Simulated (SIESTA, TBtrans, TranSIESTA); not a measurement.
# Pt chain with one bond drawn out by 0.3 Å: electron transport, first of a series, part 2 of 3

How does the conductance change along a series of junctions, the first being Pt chain with one bond drawn out by 0.3 Å? The current runs along the third cell vector; the first and last atoms are layers of the leads.

SIESTA 5.4.2, TranSIESTA 5.4.2 and TBtrans 5.4.2; PBE, numerical atomic orbitals (DZP), PseudoDojo norm-conserving files converted to PSML; Green functions with half-infinite leads (the session's first sound run).

So far. Step 2 (Bulk run of the lead): SIESTA lists orbital radii in bohr. The longest on the lead's atoms, 6.39 bohr, is 3.38 Å, so two such orbitals overlap up to 6.77 Å; the nearest atoms of layers two apart are 12.00 Å apart. The projectors of the pseudopotentials let the Hamiltonian reach a little farther than the overlap. Step 3 (Self-consistent junction, 0 V, case stretch 0.3 Å): The open region is not held to a fixed charge; it ends 8.1e-4 electron over neutrality, which is small.

### 4. T(E) at 0 V, case stretch 0.3 Å

This step: PBE, numerical atomic orbitals (DZP), PseudoDojo norm-conserving files converted to PSML; open system by non-equilibrium Green functions (TBtrans 5.4.2).

T(E) comes from the Green function of the saved Hamiltonian with both leads attached, energy by energy.

TBT.fdf

```
TS.Voltage 0 eV
%block TBT.k
  1 0 0 0.0
  0 1 0 0.0
  0 0 1 0.0
%endblock TBT.k
%block TBT.Contour.line
  from -2.0125 eV to 2.0125 eV
  delta 0.025 eV
  method mid-rule
%endblock TBT.Contour.line
TBT.T.Bulk true
TBT.DOS.Gf true
TBT.T.Eig 3
TBT.Elecs.Eta 0.0001 eV
TBT.DOS.A true
TBT.Current.Orb true
%include DEV.fdf
```

Command:

```
> OMP_NUM_THREADS=1 mpirun -n 2 tbtrans TBT.fdf > s0.tbt0.out
```

The log of the run:

```text
[set-up: chosen lines alone; mixer, timer, moment and ruler lines and repeats of a warning are left out throughout]
                           *  WELCOME TO TBtrans  *
reinit: Reading from file TBT.fdf
reinit: System Label: DEV
tbt: Number of transport k-points = 1
tbt: Electronic temperature (reference)             =  300.0000 K
tbt: No applied bias
tbt:           >> Electrodes <<
tbt: >> Left
tbt:   Chemical shift                               =    0.000000 eV
tbt:   Electronic temperature                       =  300.000000 K
tbt:   Electrode self-energy imaginary Eta          =  0.1000E-03 eV
tbt: >> Right
tbt:   Chemical shift                               =    0.000000 eV
tbt:   Electronic temperature                       =  300.000000 K
tbt:   Electrode self-energy imaginary Eta          =  0.1000E-03 eV
ts:              >> TBtrans contour <<
 Left principal cell is perfect!
 Right principal cell is perfect!
Region (4): [A]-device
  [ 5 -- 8 ]
  [ 1 -- 4 ]
  [ 5 -- 6 ]
  [ 9 -- 12 ]
  [ 7 -- 8 ]
Region (3): [TRI] device region
tbt: [memory] sum of electrode and sparse: 998.914 kB
tbt: Estimated file size of DEV.TBT.nc: 3.092 MB
[...]
Currents (ensure entire Fermi function window):
Left -> Right, V [V] / I [A]:  0.00000     V /  0.00000     A
Left -> Right, V [V] / P [W]:  0.00000     V /  0.00000     W
```

Run time: 4.2 s. Hardware: 2 MPI ranks of Arm Neoverse V2, shared host; peak memory 0.18 GiB.

Numbers from this step:

| Property | Result |
| --- | --- |
| transmission at the Fermi level | 3.669 |
| open channels of the lead | 3.998 |
| conductance | 3.668 G₀ |
| thermopower | -0.08753 μV/K |

One spin. Transmission against energy, zero at the Fermi level:

```csv
energy (eV),transmission
-2.000,2.08
-1.900,2.14
-1.800,2.21
-1.700,2.28
-1.600,2.38
-1.500,2.52
-1.400,2.64
-1.300,2.76
-1.200,2.86
-1.100,3.00
-1.000,3.15
-0.900,3.27
-0.800,3.40
-0.700,3.56
-0.600,3.76
-0.500,4.10
-0.400,4.73
-0.300,5.57
-0.200,3.62
-0.100,3.65
0.000,3.67
0.100,3.67
0.200,3.64
0.300,3.41
0.400,2.74
0.500,2.68
0.600,2.56
0.700,2.06
0.800,0.989
0.900,0.990
1.000,0.990
1.100,0.991
1.200,0.991
1.300,0.992
1.400,0.992
1.500,0.993
1.600,0.993
1.700,0.994
1.800,0.994
1.900,0.994
2.000,0.995
```

Mulliken DOS an atom, one spin over height of the atomic layer and energy from the Fermi level.

Values in states/eV, 22 rows by 4 columns, each cell a mean:
```
0.06 0.07 0.07 0.06
0.07 0.08 0.08 0.07
0.07 0.08 0.08 0.07
0.07 0.08 0.08 0.07
0.07 0.08 0.08 0.07
0.08 0.09 0.09 0.08
0.08 0.10 0.10 0.08
0.86 0.75 0.75 0.86
0.69 0.64 0.64 0.69
1.26 1.12 1.12 1.26
1.04 1.02 1.02 1.04
0.85 0.99 0.99 0.85
2.51 3.55 3.55 2.51
1.13 3.16 3.16 1.13
1.50 2.22 2.22 1.50
2.89 1.82 1.82 2.89
4.31 1.60 1.60 4.31
1.38 1.02 1.02 1.38
0.96 0.90 0.90 0.96
0.77 0.74 0.74 0.77
0.23 0.57 0.57 0.23
0.22 0.57 0.57 0.22
```
Columns: height of the atomic layer (Å) from 10.8 to 18.3 (not evenly spaced); rows upwards: energy from the Fermi level (eV) from -2 to 2.

One spin. Open channels of the lead against energy, zero at the Fermi level:

energy (eV), open channels of the lead and a bar from the least value:
```
   -2.000       3.00 ############
   -1.900       3.00 ############
   -1.800       3.00 ############
   -1.700       3.00 ############
   -1.600       4.00 ##################
   -1.500       4.00 ##################
   -1.400       4.00 ##################
   -1.300       4.00 ##################
   -1.200       4.00 ##################
   -1.100       5.99 ##############################
   -1.000       5.99 ##############################
   -0.900       5.99 ##############################
   -0.800       5.99 ##############################
   -0.700       5.99 ##############################
   -0.600       5.99 ##############################
   -0.500       5.99 ##############################
   -0.400       5.99 ##############################
   -0.300       5.99 ##############################
   -0.200       4.00 ##################
   -0.100       4.00 ##################
    0.000       4.00 ##################
    0.100       4.00 ##################
    0.200       4.00 ##################
    0.300       4.00 ##################
    0.400       3.00 ############
    0.500       3.00 ############
    0.600       3.00 ############
    0.700       3.00 ############
    0.800       1.00 
    0.900       1.00 
    1.000       1.00 
    1.100       1.00 
    1.200       1.00 
    1.300       1.00 
    1.400       1.00 
    1.500       1.00 
    1.600       1.00 
    1.700       1.00 
    1.800       1.00 
    1.900       1.00 
    2.000       1.00
```

The density of states, device has structure finer than the step of the table below, so its rows give means over 0.1 eV, whole bins alone (the curve runs from -2 to 2 eV). Peaks (eV: height): -1.05: 12.4, -0.28: 14.7, 0.30: 6.22.

One spin; device region. Table of density of states, device by energy, zero at the Fermi level; means over each step:

```csv
energy (eV),"density of states, device (states/eV)"
-1.9,1.57
-1.8,1.57
-1.7,1.59
-1.6,2.58
-1.5,3.64
-1.4,3.74
-1.3,3.64
-1.2,3.49
-1.1,10.3
-1.0,11.9
-0.9,10.5
-0.8,9.00
-0.7,7.83
-0.6,7.19
-0.5,7.57
-0.4,10.1
-0.3,13.9
-0.2,6.75
-0.1,3.54
0.0,3.78
0.1,4.13
0.2,4.76
0.3,5.42
0.4,2.54
0.5,2.74
0.6,3.11
0.7,3.15
0.8,0.359
0.9,0.343
1.0,0.330
1.1,0.320
1.2,0.311
1.3,0.304
1.4,0.298
1.5,0.293
1.6,0.289
1.7,0.285
1.8,0.282
1.9,0.279
```

Eigenchannel transmission against energy, zero at the Fermi level:

```csv
energy (eV),channel 1,channel 2,channel 3
-2.000,0.901,0.587,0.587
-1.900,0.908,0.619,0.619
-1.800,0.915,0.649,0.649
-1.700,0.925,0.678,0.678
-1.600,0.950,0.705,0.705
-1.500,0.954,0.730,0.730
-1.400,0.956,0.753,0.753
-1.300,0.958,0.775,0.775
-1.200,0.959,0.794,0.794
-1.100,0.961,0.812,0.812
-1.000,0.962,0.828,0.828
-0.900,0.964,0.842,0.842
-0.800,0.965,0.855,0.855
-0.700,0.966,0.866,0.866
-0.600,0.967,0.875,0.875
-0.500,0.968,0.883,0.883
-0.400,0.969,0.890,0.890
-0.300,0.993,0.993,0.970
-0.200,0.971,0.899,0.899
-0.100,0.972,0.901,0.901
0.000,0.974,0.902,0.902
0.100,0.977,0.901,0.901
0.200,0.980,0.897,0.897
0.300,0.983,0.889,0.889
0.400,0.985,0.875,0.875
0.500,0.987,0.847,0.847
0.600,0.988,0.784,0.784
0.700,0.989,0.536,0.536
0.800,0.989,5.8e-8,5.8e-8
0.900,0.990,5.2e-9,5.2e-9
1.000,0.990,1.3e-9,1.3e-9
1.100,0.991,4.9e-10,4.9e-10
1.200,0.991,2.3e-10,2.3e-10
1.300,0.992,1.2e-10,1.2e-10
1.400,0.992,7.2e-11,7.2e-11
1.500,0.993,4.6e-11,4.6e-11
1.600,0.993,3.1e-11,3.1e-11
1.700,0.994,2.3e-11,2.3e-11
1.800,0.994,1.7e-11,1.7e-11
1.900,0.994,1.4e-11,1.4e-11
2.000,0.995,1.1e-11,1.1e-11
```

The conductance is 3.67 G0. The largest eigenchannels at the Fermi level pass 0.97, 0.90 and 0.90; of T(E_F) = 3.67, 0.89 runs in channels that were not listed. By hand: With G0 = 2e²/h = 77.48 µS, G = 3.67 × 77.48 µS = 284 µS, a resistance of 3.52 kΩ.

### 5. Self-consistent junction, 0 V, case stretch 0.7 Å

This step: PBE, numerical atomic orbitals (DZP), PseudoDojo norm-conserving files converted to PSML; open system by non-equilibrium Green functions (TranSIESTA 5.4.2).

Changed here: stretch 0.7 Å.

DEV.fdf

```
SystemLabel DEV
NumberOfAtoms 12
NumberOfSpecies 1
%block ChemicalSpeciesLabel
  1 78 Pt
%endblock ChemicalSpeciesLabel
LatticeConstant 1.0 Ang
%block LatticeVectors
  9.000000 0.000000 0.000000
  0.000000 9.000000 0.000000
  0.000000 0.000000 29.500000
%endblock LatticeVectors
AtomicCoordinatesFormat Ang
%block AtomicCoordinatesAndAtomicSpecies
  4.500000 4.500000 1.200000 1
  4.500000 4.500000 3.600000 1
  4.500000 4.500000 6.000000 1
  4.500000 4.500000 8.400000 1
  4.500000 4.500000 10.800000 1
  4.500000 4.500000 13.200000 1
  4.500000 4.500000 16.300000 1
  4.500000 4.500000 18.700000 1
  4.500000 4.500000 21.100000 1
  4.500000 4.500000 23.500000 1
  4.500000 4.500000 25.900000 1
  4.500000 4.500000 28.300000 1
%endblock AtomicCoordinatesAndAtomicSpecies
XC.Functional GGA
XC.Authors PBE
PAO.BasisSize DZP
PAO.EnergyShift 0.01 Ry
PAO.SplitNorm 0.15
Mesh.Cutoff 300 Ry
ElectronicTemperature 300 K
Spin non-polarized
MaxSCFIterations 200
SCF.MustConverge true
SCF.DM.Tolerance 0.002
SCF.H.Tolerance 0.03 eV
TS.SCF.DM.Tolerance 0.0001
TS.SCF.H.Tolerance 2.205e-04 Ry
SCF.Mixer.Method Pulay
SCF.Mixer.Weight 0.1
SCF.Mixer.History 10
WriteMullikenPop 1
%block kgrid.MonkhorstPack
  1 0 0 0.0
  0 1 0 0.0
  0 0 6 0.0
%endblock kgrid.MonkhorstPack
%block TS.Elecs
  Left
  Right
%endblock TS.Elecs
%block TS.Elec.Left
  HS ELEC.TSHS
  DM-init bulk
  chemical-potential Left
  semi-inf-direction -A3
  electrode-position 1
  bulk true
  Eta 0.0001 eV
  Out-of-core true
  tbt.Out-of-core false
%endblock TS.Elec.Left
%block TS.Elec.Right
  HS ELEC.TSHS
  DM-init bulk
  chemical-potential Right
  semi-inf-direction +A3
  electrode-position end -1
  bulk true
  Eta 0.0001 eV
  Out-of-core true
  tbt.Out-of-core false
%endblock TS.Elec.Right
%block TS.ChemPots
  Left
  Right
%endblock TS.ChemPots
%block TS.ChemPot.Left
  mu V/2
  contour.eq
    begin
      C-Left
      T-Left
    end
%endblock TS.ChemPot.Left
%block TS.Contour.C-Left
  part circle
  from -120.0 eV + V/2 to -10 kT + V/2
  points 40
  method g-legendre
%endblock TS.Contour.C-Left
%block TS.Contour.T-Left
  part tail
  from prev to inf
  points 10
  method g-fermi
%endblock TS.Contour.T-Left
%block TS.ChemPot.Right
  mu -V/2
  contour.eq
    begin
      C-Right
      T-Right
    end
%endblock TS.ChemPot.Right
%block TS.Contour.C-Right
  part circle
  from -120.0 eV - V/2 to -10 kT - V/2
  points 40
  method g-legendre
%endblock TS.Contour.C-Right
%block TS.Contour.T-Right
  part tail
  from prev to inf
  points 10
  method g-fermi
%endblock TS.Contour.T-Right
TS.Elecs.Neglect.Principal true
TS.Contours.Eq.Pole 2.5 eV
%block TS.Contours.nEq
  neq
%endblock TS.Contours.nEq
%block TS.Contour.nEq.neq
  part line
  from -|V|/2 - 5 kT to |V|/2 + 5 kT
  delta 0.02 eV
  method mid-rule
%endblock TS.Contour.nEq.neq
SaveElectrostaticPotential true
DM.UseSaveDM true
SolutionMethod transiesta
TS.Voltage 0 eV
TS.SCF.dQ.Converge false
TS.Contours.nEq.Eta 0.005 eV
```

Command:

```
> OMP_NUM_THREADS=1 mpirun -n 2 siesta DEV.fdf > s1.scf0.out
```

The log of the run:

```text
[...]
initatomlists: Number of atoms, orbitals, and projectors:     12   228   384
siesta: k-grid: Number of k-points = 4
ts: Voltage                                         =    0.0000 Volts
Attempting to read DM, EDM from TSDE file... Failed...
Attempting to read DM from file... Failed...
InitMesh: MESH = 96 x 96 x 320 = 2949120
[...]
iscf     Eharris(eV)        E_KS(eV)     FreeEng(eV)     dDmax    Ef(eV) dHmax(eV)
[...]
ts-scf:   10   -52454.423786   -52454.251329   -52454.251329  0.002137 -5.227333  0.015138
[...]
ts-q:    71.183    71.239     0.785    71.239     0.785 -0.884E-02
ts-scf:   13   -52454.227929   -52454.231501   -52454.231501  0.000048 -5.227333  0.000249
[...]
SCF Convergence by DM+H criterion
max |DM_out - DM_in|         :     0.0000480455
max |H_out - H_in|      (eV) :     0.0002486767
     Q(TS) - Q(dev)          :    -0.0088381721
SCF cycle converged after 13 iterations
Total charge                  [Q]  :    215.99116
Excess charge                [dQ]  : -8.83817E-03
siesta:         Total =  -42584.142404
siesta:         Fermi =      -5.227333
dhscf: Vacuum level (max, mean) =    0.154510    0.111497 eV
Job completed
```

Wall time 41 s (2 MPI ranks); peak memory 0.73 GiB.

The open region is not held to a fixed charge; it ends 0.0088 electron under neutrality, which is small.

### 6. Transmission at zero bias, case stretch 0.7 Å

This step: PBE, numerical atomic orbitals (DZP), PseudoDojo norm-conserving files converted to PSML; open system by non-equilibrium Green functions (TBtrans 5.4.2).

TBT.fdf is that of step 4.

Command:

```
> OMP_NUM_THREADS=1 mpirun -n 2 tbtrans TBT.fdf > s1.tbt0.out
```

The log of the run:

```text
[set-up: chosen lines alone; mixer, timer, moment and ruler lines and repeats of a warning are left out throughout]
                           *  WELCOME TO TBtrans  *
reinit: Reading from file TBT.fdf
reinit: System Label: DEV
tbt: Number of transport k-points = 1
tbt: Electronic temperature (reference)             =  300.0000 K
tbt: No applied bias
tbt:           >> Electrodes <<
tbt: >> Left
tbt:   Chemical shift                               =    0.000000 eV
tbt:   Electronic temperature                       =  300.000000 K
[...]
tbt:   Chemical shift                               =    0.000000 eV
tbt:   Electronic temperature                       =  300.000000 K
tbt:   Electrode self-energy imaginary Eta          =  0.1000E-03 eV
ts:              >> TBtrans contour <<
 Left principal cell is perfect!
 Right principal cell is perfect!
Region (4): [A]-device
  [ 5 -- 8 ]
  [ 1 -- 4 ]
  [ 5 -- 6 ]
  [ 9 -- 12 ]
  [ 7 -- 8 ]
Region (3): [TRI] device region
tbt: [memory] sum of electrode and sparse: 979.008 kB
tbt: Estimated file size of DEV.TBT.nc: 2.850 MB
[...]
Currents (ensure entire Fermi function window):
Left -> Right, V [V] / I [A]:  0.00000     V /  0.00000     A
Left -> Right, V [V] / P [W]:  0.00000     V /  0.00000     W
```

Wall time 4.3 s (2 MPI ranks); peak memory 0.19 GiB.

One spin. Transmission against energy, zero at the Fermi level:

```csv
energy (eV),transmission
-2.000,0.715
-1.900,0.760
-1.800,0.811
-1.700,0.873
-1.600,0.999
-1.500,1.07
-1.400,1.13
-1.300,1.19
-1.200,1.25
-1.100,1.33
-1.000,1.40
-0.900,1.48
-0.800,1.56
-0.700,1.64
-0.600,1.73
-0.500,1.83
-0.400,1.93
-0.300,2.06
-0.200,2.09
-0.100,2.17
0.000,2.23
0.075,2.24
0.100,2.24
0.200,2.17
0.300,1.93
0.400,1.76
0.500,1.66
0.600,1.48
0.700,1.14
0.800,0.919
0.900,0.923
1.000,0.926
1.100,0.929
1.200,0.932
1.300,0.935
1.400,0.938
1.500,0.941
1.600,0.944
1.700,0.947
1.800,0.950
1.900,0.954
2.000,0.957
```

The conductance is 2.22 G0, 0.61 times that of the case stretch 0.3 Å. The largest eigenchannels at the Fermi level pass 0.85, 0.49 and 0.49; of T(E_F) = 2.23, 0.40 runs in channels that were not listed.

### 7. Self-consistent junction, 0 V, case stretch 1.2 Å

This step: PBE, numerical atomic orbitals (DZP), PseudoDojo norm-conserving files converted to PSML; open system by non-equilibrium Green functions (TranSIESTA 5.4.2).

Changed here: stretch 1.2 Å.

DEV.fdf, as its differences from that of step 5:

```diff
@@ -10,3 +10,3 @@
   0.000000 9.000000 0.000000
-  0.000000 0.000000 29.500000
+  0.000000 0.000000 30.000000
 %endblock LatticeVectors
@@ -20,8 +20,8 @@
   4.500000 4.500000 13.200000 1
-  4.500000 4.500000 16.300000 1
-  4.500000 4.500000 18.700000 1
-  4.500000 4.500000 21.100000 1
-  4.500000 4.500000 23.500000 1
-  4.500000 4.500000 25.900000 1
-  4.500000 4.500000 28.300000 1
+  4.500000 4.500000 16.800000 1
+  4.500000 4.500000 19.200000 1
+  4.500000 4.500000 21.600000 1
+  4.500000 4.500000 24.000000 1
+  4.500000 4.500000 26.400000 1
+  4.500000 4.500000 28.800000 1
 %endblock AtomicCoordinatesAndAtomicSpecies
```

Command:

```
> OMP_NUM_THREADS=1 mpirun -n 2 siesta DEV.fdf > s2.scf0.out
```

The log of the run:

```text
[...]
initatomlists: Number of atoms, orbitals, and projectors:     12   228   384
siesta: k-grid: Number of k-points = 4
ts: Voltage                                         =    0.0000 Volts
Attempting to read DM, EDM from TSDE file... Failed...
Attempting to read DM from file... Failed...
InitMesh: MESH = 96 x 96 x 320 = 2949120
[...]
iscf     Eharris(eV)        E_KS(eV)     FreeEng(eV)     dDmax    Ef(eV) dHmax(eV)
[...]
ts-scf:   11   -52453.413171   -52453.453482   -52453.453482  0.001090 -5.251946  0.022766
[...]
ts-q:    71.166    71.239     0.786    71.239     0.786 -0.217E-01
ts-scf:   14   -52453.434681   -52453.434785   -52453.434785  0.000048 -5.251946  0.001927
[...]
SCF Convergence by DM+H criterion
max |DM_out - DM_in|         :     0.0000482686
max |H_out - H_in|      (eV) :     0.0019266792
     Q(TS) - Q(dev)          :    -0.0217064496
SCF cycle converged after 14 iterations
Total charge                  [Q]  :    215.97829
Excess charge                [dQ]  : -2.17064E-02
siesta:         Total =  -42583.345688
siesta:         Fermi =      -5.251946
dhscf: Vacuum level (max, mean) =    0.154515    0.060252 eV
Job completed
```

Run time: 40 s. Hardware: 2 MPI ranks; peak memory 0.74 GiB.

The open region is not held to a fixed charge; it ends 0.022 electron under neutrality, which is small.

### 8. T(E) at 0 V, case stretch 1.2 Å

This step: PBE, numerical atomic orbitals (DZP), PseudoDojo norm-conserving files converted to PSML; open system by non-equilibrium Green functions (TBtrans 5.4.2).

TBT.fdf is that of step 6.

Command:

```
> OMP_NUM_THREADS=1 mpirun -n 2 tbtrans TBT.fdf > s2.tbt0.out
```

The log of the run:

```text
[set-up: chosen lines alone; mixer, timer, moment and ruler lines and repeats of a warning are left out throughout]
                           *  WELCOME TO TBtrans  *
reinit: Reading from file TBT.fdf
reinit: System Label: DEV
tbt: Number of transport k-points = 1
tbt: Electronic temperature (reference)             =  300.0000 K
tbt: No applied bias
tbt:           >> Electrodes <<
tbt: >> Left
tbt:   Chemical shift                               =    0.000000 eV
tbt:   Electronic temperature                       =  300.000000 K
[...]
tbt:   Chemical shift                               =    0.000000 eV
tbt:   Electronic temperature                       =  300.000000 K
tbt:   Electrode self-energy imaginary Eta          =  0.1000E-03 eV
ts:              >> TBtrans contour <<
 Left principal cell is perfect!
 Right principal cell is perfect!
Region (4): [A]-device
  [ 5 -- 8 ]
  [ 1 -- 4 ]
  [ 5 -- 6 ]
  [ 9 -- 12 ]
  [ 7 -- 8 ]
Region (3): [TRI] device region
tbt: [memory] sum of electrode and sparse: 968.852 kB
tbt: Estimated file size of DEV.TBT.nc: 2.726 MB
[...]
Currents (ensure entire Fermi function window):
Left -> Right, V [V] / I [A]:  0.00000     V /  0.00000     A
Left -> Right, V [V] / P [W]:  0.00000     V /  0.00000     W
```

The job ended after 4.2 s (2 MPI ranks; peak memory 0.19 GiB).

One spin. Table of transmission by energy, zero at the Fermi level:

energy (eV), transmission and a bar from the least value:
```
   -2.000      0.197 
   -1.800      0.230 #
   -1.600      0.336 ######
   -1.400      0.400 #########
   -1.200      0.444 ###########
   -1.000      0.491 #############
   -0.800      0.544 ################
   -0.600      0.604 ###################
   -0.400      0.670 ######################
   -0.200      0.743 #########################
    0.000      0.816 ############################
    0.200      0.853 ##############################
    0.400      0.826 #############################
    0.600      0.776 ##########################
    0.800      0.697 #######################
    1.000      0.714 ########################
    1.200      0.731 ########################
    1.400      0.749 #########################
    1.600      0.768 ##########################
    1.800      0.788 ###########################
    2.000      0.809 ############################
```

The conductance is 0.815 G0, 0.22 times that of the case stretch 0.3 Å. The largest eigenchannels at the Fermi level pass 0.57, 0.098 and 0.098; of T(E_F) = 0.816, 0.045 runs in channels that were not listed. By hand: Mott's formula S = −(π²k²T/3e) d ln T/dE has the factor 7.33 µV/K × eV at 300 K; T(−0.05 eV) = 0.7987 and T(+0.05 eV) = 0.8307 give a slope of 0.393 per eV and S ≈ -2.88 µV/K, against -2.80 from the full integral.

(Part 2 of 3 ends here.)

[Logs are printed without paths, hosts, clocks, repeated set-up lines and the standing remarks that a program may print on its own settings, such as how far it seeks lower states.]

[Hosts, paths, dates, database ids (printed as entryN), source tags and the programs' standing remarks are cut or masked in the printed files.]

[The hand estimate by Mott's formula is printed only where it lies within 25 % of the full integral.]
